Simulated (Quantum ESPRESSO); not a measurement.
# Band extrema and thermoelectric coefficients of CeO2 (invented, started as CdI2), part 4 of 7

Wanted: the gap, valleys, effective masses and constant-relaxation-time transport of CeO2 (invented, started as CdI2).

Quantum ESPRESSO 7.5; DFT PBE, scalar-relativistic, plane waves, SSSP efficiency pseudopotentials.

So far, gap on the ground-state mesh (eV): step 2 (a first look on a coarse mesh) 1.22; step 3 (relaxation) 2.30. The relaxed cell has a = 3.621, c = 5.416 Å (conventional setting).

### 5. Band mesh and path

Transport needs the bands over the whole zone. They are solved at fixed density on 18×18×10 points, with empty bands.

Input file nscf.in:

```
&control
  verbosity = 'high'
   calculation = 'nscf'
   prefix = 'x'
   outdir = './tmp'
   pseudo_dir = './pseudo'
/
&system
  nbnd = 21
   ibrav = 0
   nat = 3
   ntyp = 2
   ecutwfc = 60.0
   ecutrho = 480.0
   occupations = 'fixed'
/
&electrons
  diago_full_acc = .true.
  diago_thr_init = 1.0d-9
   conv_thr = 1.0d-12
   mixing_beta = 0.7
   electron_maxstep = 100
/
ATOMIC_SPECIES
 Ce    140.1160  Ce.upf
 O      15.9990  O.upf
CELL_PARAMETERS angstrom
     3.621493131    0.000000000    0.000000000
    -1.810746566    3.136305051    0.000000000
     0.000000000    0.000000000    5.416138887
ATOMIC_POSITIONS crystal
 Ce     0.000000000   0.000000000   0.000000000
 O      0.333333333   0.666666667   0.167208150
 O      0.666666667   0.333333333   0.832791850
K_POINTS automatic
 18 18 10 0 0 0
```

Launch:

```bash
$ OMP_NUM_THREADS=1 mpirun -n 4 pw.x -nk 4 -in nscf.in > nscf.out
```

What it wrote:

```text
[banner, memory and clock lines left out]
Program PWSCF v.7.5

     file Ce.upf: wavefunction(s)  6S 0P 5D 0D 4F 0F renormalized
     file O.upf: wavefunction(s)  2P renormalized

     Atomic positions and unit cell read from directory:
     ./tmp/x.save/

     Message from routine setup:
     using ibrav=0 with symmetry is DISCOURAGED, use correct ibrav instead

     G-vector sticks info

     bravais-lattice index     =            0
     lattice parameter (alat)  =       6.8436  a.u.
     unit-cell volume          =     415.1379 (a.u.)^3
     number of atoms/cell      =            3
     number of atomic types    =            2
     number of electrons       =        24.00
     number of Kohn-Sham states=           21
     kinetic-energy cutoff     =      60.0000  Ry
     charge density cutoff     =     480.0000  Ry
     Exchange-correlation= SLA  PW   PBX  PBC
                           (   1   4   3   4   0   0   0)

     celldm(1)=   6.843630  celldm(2)=   0.000000  celldm(3)=   0.000000
     celldm(4)=   0.000000  celldm(5)=   0.000000  celldm(6)=   0.000000

     crystal axes: (cart. coord. in units of alat)
               a(1) = (   1.000000   0.000000   0.000000 )
               a(2) = (  -0.500000   0.866025   0.000000 )
               a(3) = (   0.000000   0.000000   1.495554 )

     reciprocal axes: (cart. coord. in units 2 pi/alat)
               b(1) = (  1.000000  0.577350 -0.000000 )
               b(2) = (  0.000000  1.154701  0.000000 )
               b(3) = (  0.000000 -0.000000  0.668648 )

     PseudoPot. # 1 for Ce read from file:
     ./pseudo/Ce.upf
     Pseudo is Projector augmented-wave + core cor, Zval = 12.0
     Shape of augmentation charge: BESSEL
     Using radial grid of 1102 points,  8 beta functions with:
                l(1) =   0
                l(2) =   0
                l(3) =   1
                l(4) =   1
                l(5) =   2
                l(6) =   2
                l(7) =   3
                l(8) =   3
     Q(r) pseudized with 0 coefficients

     PseudoPot. # 2 for O  read from file:
     ./pseudo/O.upf
     Pseudo is Projector augmented-wave + core cor, Zval =  6.0
     Shape of augmentation charge: BESSEL
     Using radial grid of 1095 points,  4 beta functions with:
                l(1) =   0
                l(2) =   0
                l(3) =   1
                l(4) =   1
     Q(r) pseudized with 0 coefficients

     atomic species   valence    mass     pseudopotential
     Ce               12.00   140.11600     Ce( 1.00)
     O                 6.00    15.99900     O ( 1.00)

     12 Sym. Ops., with inversion, found

   Cartesian axes

     site n.     atom                  positions (alat units)
         1        Ce     tau(   1) = (   0.0000000   0.0000000   0.0000000  )
         2        O      tau(   2) = (  -0.0000000   0.5773503   0.2500688  )
         3        O      tau(   3) = (   0.5000000   0.2886751   1.2454853  )

   Crystallographic axes

     site n.     atom                  positions (cryst. coord.)
         1        Ce     tau(   1) = (  0.0000000  0.0000000  0.0000000  )
         2        O      tau(   2) = (  0.3333333  0.6666667  0.1672082  )
         3        O      tau(   3) = (  0.6666667  0.3333333  0.8327919  )

     number of k points=   330
                       cart. coord. in units 2pi/alat
        k(    1) = (   0.0000000   0.0000000   0.0000000), wk =   0.0006173
        k(    2) = (   0.0000000   0.0000000   0.0668648), wk =   0.0012346
        k(    3) = (   0.0000000   0.0000000   0.1337297), wk =   0.0012346
        k(    4) = (   0.0000000   0.0000000   0.2005945), wk =   0.0012346
        k(    5) = (   0.0000000   0.0000000   0.2674594), wk =   0.0012346
        k(    6) = (   0.0000000   0.0000000  -0.3343242), wk =   0.0006173
        [...]

                       cryst. coord.
        k(    1) = (   0.0000000   0.0000000   0.0000000), wk =   0.0006173
        k(    2) = (   0.0000000   0.0000000   0.1000000), wk =   0.0012346
        k(    3) = (   0.0000000   0.0000000   0.2000000), wk =   0.0012346
        k(    4) = (   0.0000000   0.0000000   0.3000000), wk =   0.0012346
        k(    5) = (   0.0000000   0.0000000   0.4000000), wk =   0.0012346
        k(    6) = (   0.0000000   0.0000000  -0.5000000), wk =   0.0006173
        [...]

     Dense  grid:    73685 G-vectors     FFT dimensions: (  48,  48,  72)

     Smooth grid:    26067 G-vectors     FFT dimensions: (  36,  36,  54)

     Dynamical RAM for                 wfc:       1.04 MB

     Dynamical RAM for     wfc (w. buffer):       1.04 MB

     Dynamical RAM for           str. fact:       2.25 MB

     Dynamical RAM for           local pot:       0.00 MB

     Dynamical RAM for          nlocal pot:       2.39 MB

     Dynamical RAM for                qrad:       8.44 MB

     Dynamical RAM for          rho,v,vnew:       7.17 MB

     Dynamical RAM for           G-vectors:       4.42 MB

     Dynamical RAM for          h,s,v(r/c):       0.08 MB

     Dynamical RAM for          <psi|beta>:       0.02 MB

     Dynamical RAM for                 psi:       2.09 MB

     Dynamical RAM for                hpsi:       2.09 MB

     Dynamical RAM for                spsi:       2.09 MB

     Dynamical RAM for      wfcinit/wfcrot:       2.10 MB

     Dynamical RAM for           addusdens:     157.41 MB

     The potential is recalculated from file :
     ./tmp/x.save/charge-density

     Starting wfcs are   40 randomized atomic wfcs
     Checking if some PAW data can be deallocated...
       PAW data deallocated on    2 nodes for type:  1
       PAW data deallocated on    2 nodes for type:  2

     Band Structure Calculation
     Davidson diagonalization with overlap

     Computing kpt #:     1  of    83 on this pool

     Computing kpt #:     2  of    83 on this pool

     Computing kpt #:     3  of    83 on this pool

     Computing kpt #:     4  of    83 on this pool

     Computing kpt #:     5  of    83 on this pool

     Computing kpt #:     6  of    83 on this pool

     Computing kpt #:     7  of    83 on this pool

     Computing kpt #:     8  of    83 on this pool

     Computing kpt #:     9  of    83 on this pool

     Computing kpt #:    10  of    83 on this pool

     Computing kpt #:    11  of    83 on this pool

     Computing kpt #:    12  of    83 on this pool

     Computing kpt #:    13  of    83 on this pool

     Computing kpt #:    14  of    83 on this pool

     Computing kpt #:    15  of    83 on this pool

     Computing kpt #:    16  of    83 on this pool

[...]
Computing kpt #:    76  of    83 on this pool

     Computing kpt #:    77  of    83 on this pool

     Computing kpt #:    78  of    83 on this pool

     Computing kpt #:    79  of    83 on this pool

     Computing kpt #:    80  of    83 on this pool

     Computing kpt #:    81  of    83 on this pool

     Computing kpt #:    82  of    83 on this pool

     Computing kpt #:    83  of    83 on this pool

     ethr =  1.00E-09,  avg # of iterations = 34.0

     End of band structure calculation

          k = 0.0000 0.0000 0.0000 (  3283 PWs)   bands (ev):

   -27.7508 -12.5187 -11.0517  -9.8593  -9.8593  -8.1179   1.5382   1.5382
     2.3318   3.8100   4.0728   4.0728   6.7088   6.8922   6.8922   7.2205
     7.8562   7.8845   7.8845   9.8030  11.1411

          k = 0.0000 0.0000 0.0669 (  3289 PWs)   bands (ev):

   -27.7507 -12.5206 -11.0501  -9.8593  -9.8593  -8.1181   1.5388   1.5388
     2.3563   3.7817   4.0714   4.0714   6.7053   6.8925   6.8925   7.2205
     7.8474   7.8842   7.8842   9.8919  11.1351

          k = 0.0000 0.0000 0.1337 (  3271 PWs)   bands (ev):

   -27.7507 -12.5254 -11.0460  -9.8592  -9.8592  -8.1186   1.5405   1.5405
     2.4256   3.7031   4.0678   4.0678   6.6966   6.8934   6.8934   7.2205
     7.8268   7.8834   7.8834  10.1495  11.1194

          k = 0.0000 0.0000 0.2006 (  3277 PWs)   bands (ev):

   -27.7506 -12.5313 -11.0409  -9.8590  -9.8590  -8.1193   1.5425   1.5425
     2.5241   3.5932   4.0634   4.0634   6.6865   6.8944   6.8944   7.2205
     7.8051   7.8825   7.8825  10.5546  11.1001

     [... levels at further points cut ...]
          k =-0.2778 0.5453-0.2675 (  3241 PWs)   bands (ev):

   -27.4780 -13.4050 -12.8979 -10.3122  -8.4960  -7.8731   2.8011   3.3910
     3.4289   3.7965   3.9257   4.1740   6.8792   6.9077   6.9127   7.0321
     7.0790   7.2584   7.7109  10.9003  11.6819

     highest occupied, lowest unoccupied level (ev):     4.3769    6.6758

     XML data file, pseudopotentials, collected wavefunctions
```

Run time: 68 s. Hardware: 4 MPI ranks of Arm Neoverse V2, shared host; peak memory 0.23 GiB; 4.5 min of CPU time.

Numbers from this step:

| Item | Value |
| --- | --- |
| gap on the band mesh | 2.299 eV |

### 6. Bands along a path

Eigenvalues along a path through the zone show the dispersion between the points of the mesh.

A path through the symmetry points, for the eye.

bands.in, as its differences from nscf.in of step 5:

```diff
@@ -2,3 +2,3 @@
   verbosity = 'high'
-   calculation = 'nscf'
+   calculation = 'bands'
    prefix = 'x'
@@ -34,3 +34,12 @@
  O      0.666666667   0.333333333   0.832791850
-K_POINTS automatic
- 18 18 10 0 0 0
+K_POINTS crystal
+ 75
+   0.000000000  0.000000000  0.000000000 1
+   0.062500000  0.000000000  0.000000000 1
+   0.125000000  0.000000000  0.000000000 1
+   0.187500000  0.000000000  0.000000000 1
+   0.250000000  0.000000000  0.000000000 1
+   0.312500000  0.000000000  0.000000000 1
+   0.375000000  0.000000000  0.000000000 1
+   0.437500000  0.000000000  0.000000000 1
+      [... 67 more points cut here ...]
```

Launch:

```bash
$ OMP_NUM_THREADS=1 mpirun -n 4 pw.x -nk 4 -in bands.in > bands.out
```

What it wrote:

```text
[banner, memory and clock lines left out]
Program PWSCF v.7.5

     file Ce.upf: wavefunction(s)  6S 0P 5D 0D 4F 0F renormalized
     file O.upf: wavefunction(s)  2P renormalized

     Atomic positions and unit cell read from directory:
     ./tmp/x.save/

     Message from routine setup:
     using ibrav=0 with symmetry is DISCOURAGED, use correct ibrav instead

     G-vector sticks info

     bravais-lattice index     =            0
     lattice parameter (alat)  =       6.8436  a.u.
     unit-cell volume          =     415.1379 (a.u.)^3
     number of atoms/cell      =            3
     number of atomic types    =            2
     number of electrons       =        24.00
     number of Kohn-Sham states=           21
     kinetic-energy cutoff     =      60.0000  Ry
     charge density cutoff     =     480.0000  Ry
     Exchange-correlation= SLA  PW   PBX  PBC
                           (   1   4   3   4   0   0   0)

     celldm(1)=   6.843630  celldm(2)=   0.000000  celldm(3)=   0.000000
     celldm(4)=   0.000000  celldm(5)=   0.000000  celldm(6)=   0.000000

     crystal axes: (cart. coord. in units of alat)
               a(1) = (   1.000000   0.000000   0.000000 )
               a(2) = (  -0.500000   0.866025   0.000000 )
               a(3) = (   0.000000   0.000000   1.495554 )

     reciprocal axes: (cart. coord. in units 2 pi/alat)
               b(1) = (  1.000000  0.577350 -0.000000 )
               b(2) = (  0.000000  1.154701  0.000000 )
               b(3) = (  0.000000 -0.000000  0.668648 )

     PseudoPot. # 1 for Ce read from file:
     ./pseudo/Ce.upf
     Pseudo is Projector augmented-wave + core cor, Zval = 12.0
     Shape of augmentation charge: BESSEL
     Using radial grid of 1102 points,  8 beta functions with:
                l(1) =   0
                l(2) =   0
                l(3) =   1
                l(4) =   1
                l(5) =   2
                l(6) =   2
                l(7) =   3
                l(8) =   3
     Q(r) pseudized with 0 coefficients

     PseudoPot. # 2 for O  read from file:
     ./pseudo/O.upf
     Pseudo is Projector augmented-wave + core cor, Zval =  6.0
     Shape of augmentation charge: BESSEL
     Using radial grid of 1095 points,  4 beta functions with:
                l(1) =   0
                l(2) =   0
                l(3) =   1
                l(4) =   1
     Q(r) pseudized with 0 coefficients

     atomic species   valence    mass     pseudopotential
     Ce               12.00   140.11600     Ce( 1.00)
     O                 6.00    15.99900     O ( 1.00)

     12 Sym. Ops., with inversion, found

   Cartesian axes

     site n.     atom                  positions (alat units)
         1        Ce     tau(   1) = (   0.0000000   0.0000000   0.0000000  )
         2        O      tau(   2) = (  -0.0000000   0.5773503   0.2500688  )
         3        O      tau(   3) = (   0.5000000   0.2886751   1.2454853  )

   Crystallographic axes

     site n.     atom                  positions (cryst. coord.)
         1        Ce     tau(   1) = (  0.0000000  0.0000000  0.0000000  )
         2        O      tau(   2) = (  0.3333333  0.6666667  0.1672082  )
         3        O      tau(   3) = (  0.6666667  0.3333333  0.8327919  )

     number of k points=    75
                       cart. coord. in units 2pi/alat
        k(    1) = (   0.0000000   0.0000000   0.0000000), wk =   0.0266667
        k(    2) = (   0.0625000   0.0360844   0.0000000), wk =   0.0266667
        k(    3) = (   0.1250000   0.0721688   0.0000000), wk =   0.0266667
        k(    4) = (   0.1875000   0.1082532   0.0000000), wk =   0.0266667
        k(    5) = (   0.2500000   0.1443376   0.0000000), wk =   0.0266667
        k(    6) = (   0.3125000   0.1804220   0.0000000), wk =   0.0266667
        [...]

                       cryst. coord.
        k(    1) = (   0.0000000   0.0000000   0.0000000), wk =   0.0266667
        k(    2) = (   0.0625000   0.0000000   0.0000000), wk =   0.0266667
        k(    3) = (   0.1250000   0.0000000   0.0000000), wk =   0.0266667
        k(    4) = (   0.1875000  -0.0000000   0.0000000), wk =   0.0266667
        k(    5) = (   0.2500000   0.0000000   0.0000000), wk =   0.0266667
        k(    6) = (   0.3125000   0.0000000   0.0000000), wk =   0.0266667
        [...]

     Dense  grid:    73685 G-vectors     FFT dimensions: (  48,  48,  72)

     Smooth grid:    26067 G-vectors     FFT dimensions: (  36,  36,  54)

     Dynamical RAM for                 wfc:       1.04 MB

     Dynamical RAM for     wfc (w. buffer):       1.04 MB

     Dynamical RAM for           str. fact:       2.25 MB

     Dynamical RAM for           local pot:       0.00 MB

     Dynamical RAM for          nlocal pot:       2.39 MB

     Dynamical RAM for                qrad:       8.44 MB

     Dynamical RAM for          rho,v,vnew:       7.17 MB

     Dynamical RAM for           G-vectors:       4.42 MB

     Dynamical RAM for          h,s,v(r/c):       0.08 MB

     Dynamical RAM for          <psi|beta>:       0.02 MB

     Dynamical RAM for                 psi:       2.09 MB

     Dynamical RAM for                hpsi:       2.09 MB

     Dynamical RAM for                spsi:       2.09 MB

     Dynamical RAM for      wfcinit/wfcrot:       2.10 MB

     Dynamical RAM for           addusdens:     157.41 MB

     The potential is recalculated from file :
     ./tmp/x.save/charge-density

     Starting wfcs are   40 randomized atomic wfcs
     Checking if some PAW data can be deallocated...
       PAW data deallocated on    2 nodes for type:  1
       PAW data deallocated on    2 nodes for type:  2

     Band Structure Calculation
     Davidson diagonalization with overlap

     Computing kpt #:     1  of    19 on this pool

     Computing kpt #:     2  of    19 on this pool

     Computing kpt #:     3  of    19 on this pool

     Computing kpt #:     4  of    19 on this pool

     Computing kpt #:     5  of    19 on this pool

     Computing kpt #:     6  of    19 on this pool

     Computing kpt #:     7  of    19 on this pool

     Computing kpt #:     8  of    19 on this pool

     Computing kpt #:     9  of    19 on this pool

     Computing kpt #:    10  of    19 on this pool

     Computing kpt #:    11  of    19 on this pool

     Computing kpt #:    12  of    19 on this pool

     Computing kpt #:    13  of    19 on this pool

     Computing kpt #:    14  of    19 on this pool

     Computing kpt #:    15  of    19 on this pool

     Computing kpt #:    16  of    19 on this pool

     Computing kpt #:    17  of    19 on this pool

     Computing kpt #:    18  of    19 on this pool

     Computing kpt #:    19  of    19 on this pool

     ethr =  1.00E-09,  avg # of iterations = 31.9

     End of band structure calculation

          k = 0.0000 0.0000 0.0000 (  3283 PWs)   bands (ev):

   -27.7508 -12.5187 -11.0517  -9.8593  -9.8593  -8.1179   1.5382   1.5382
     2.3318   3.8100   4.0728   4.0728   6.7088   6.8922   6.8922   7.2205
     7.8562   7.8845   7.8845   9.8030  11.1411

          k = 0.0625 0.0361 0.0000 (  3287 PWs)   bands (ev):

   -27.7418 -12.4942 -11.3352  -9.8770  -9.5812  -8.1789   1.5901   1.6229
     2.3589   3.8097   4.0333   4.0726   6.7145   6.8903   6.8965   7.2172
     7.8224   7.8485   7.8513   9.8852  11.1358

          k = 0.1250 0.0722 0.0000 (  3273 PWs)   bands (ev):

   -27.7162 -12.4294 -11.8479  -9.9268  -9.1016  -8.3257   1.7370   1.8552
     2.4346   3.7656   3.9797   4.0738   6.7314   6.8848   6.9105   7.2042
     7.6715   7.7612   7.8377  10.0834  11.1228

          k = 0.1875 0.1083 0.0000 (  3275 PWs)   bands (ev):

   -27.6774 -12.5025 -12.1856  -9.9997  -8.8937  -8.2849   1.9529   2.1595
     2.5521   3.6363   4.0161   4.0807   6.7573   6.8759   6.9359   7.1730
     7.4897   7.6688   7.8186  10.2999  11.1055

     [... levels at further points cut ...]
          k = 0.3333 0.5774 0.0000 (  3252 PWs)   bands (ev):

   -27.4743 -13.1845 -13.1845 -10.2934  -8.1660  -8.1660   2.8928   3.5332
     3.5332   3.7098   3.7098   4.1865   6.8997   6.9046   6.9046   7.0658
     7.0658   7.2071   7.7509  10.0579  11.6555

     XML data file, pseudopotentials, collected wavefunctions
```

It took 17 s on 4 MPI ranks; peak memory 0.23 GiB.

The electronic bands at the labelled points (eV, zero at the Fermi or highest occupied level of the dense run; v1 is the highest filled band, c1 the lowest empty one):

| point | v4 | v3 | v2 | v1 | c1 | c2 | c3 | c4 |
| --- | --- | --- | --- | --- | --- | --- | --- | --- |
| Γ | -2.04 | -0.57 | -0.30 | -0.30 | 2.33 | 2.52 | 2.52 | 2.84 |
| halfway | -1.59 | -0.82 | -0.28 | -0.27 | 2.41 | 2.49 | 2.60 | 2.74 |
| M | -0.51 | -0.38 | -0.19 | -0.13 | 2.44 | 2.46 | 2.56 | 2.57 |
| halfway | -0.58 | -0.51 | -0.31 | -0.24 | 2.48 | 2.52 | 2.55 | 2.56 |
| K | -0.84 | -0.67 | -0.67 | -0.19 | 2.52 | 2.53 | 2.53 | 2.69 |
| halfway | -1.61 | -0.73 | -0.57 | -0.07 | 2.43 | 2.50 | 2.60 | 2.70 |
| Γ | -2.04 | -0.57 | -0.30 | -0.30 | 2.33 | 2.52 | 2.52 | 2.84 |
| halfway | -1.90 | -0.73 | -0.31 | -0.31 | 2.31 | 2.52 | 2.52 | 2.84 |
| A | -1.71 | -0.94 | -0.32 | -0.32 | 2.30 | 2.52 | 2.52 | 2.84 |
| halfway | -1.62 | -0.76 | -0.28 | -0.21 | 2.39 | 2.49 | 2.61 | 2.74 |
| L | -0.37 | -0.26 | -0.26 | -0.11 | 2.44 | 2.46 | 2.55 | 2.57 |
| halfway | -0.57 | -0.47 | -0.24 | -0.22 | 2.48 | 2.52 | 2.54 | 2.56 |
| H | -0.95 | -0.56 | -0.56 | -0.22 | 2.51 | 2.53 | 2.53 | 2.68 |
| halfway | -1.74 | -0.83 | -0.30 | -0.07 | 2.41 | 2.50 | 2.61 | 2.71 |
| A | -1.71 | -0.94 | -0.32 | -0.32 | 2.30 | 2.52 | 2.52 | 2.84 |
| jump to L | -0.37 | -0.26 | -0.26 | -0.11 | 2.44 | 2.46 | 2.55 | 2.57 |
| halfway | -0.43 | -0.34 | -0.20 | -0.12 | 2.44 | 2.46 | 2.55 | 2.57 |
| M | -0.51 | -0.38 | -0.19 | -0.13 | 2.44 | 2.46 | 2.56 | 2.57 |
| jump to H | -0.95 | -0.56 | -0.56 | -0.22 | 2.51 | 2.53 | 2.53 | 2.68 |
| halfway | -0.91 | -0.60 | -0.60 | -0.20 | 2.52 | 2.53 | 2.53 | 2.69 |
| K | -0.84 | -0.67 | -0.67 | -0.19 | 2.52 | 2.53 | 2.53 | 2.69 |

On this path the gap is indirect, 2.30 eV, with the valence top between H and A and the conduction bottom at A. The least direct gap is 2.45 eV.

[end of part 4 of 7]

[Launcher and loader lines and one remark on files are left out of these logs.]

[Logs are printed without paths, hosts, clocks, repeated set-up lines and the standing remarks that a program may print on its own settings, such as how far it seeks lower states.]

[Hosts, paths, dates, database ids (printed as entryN), source tags and the programs' standing remarks are cut or masked in the printed files.]
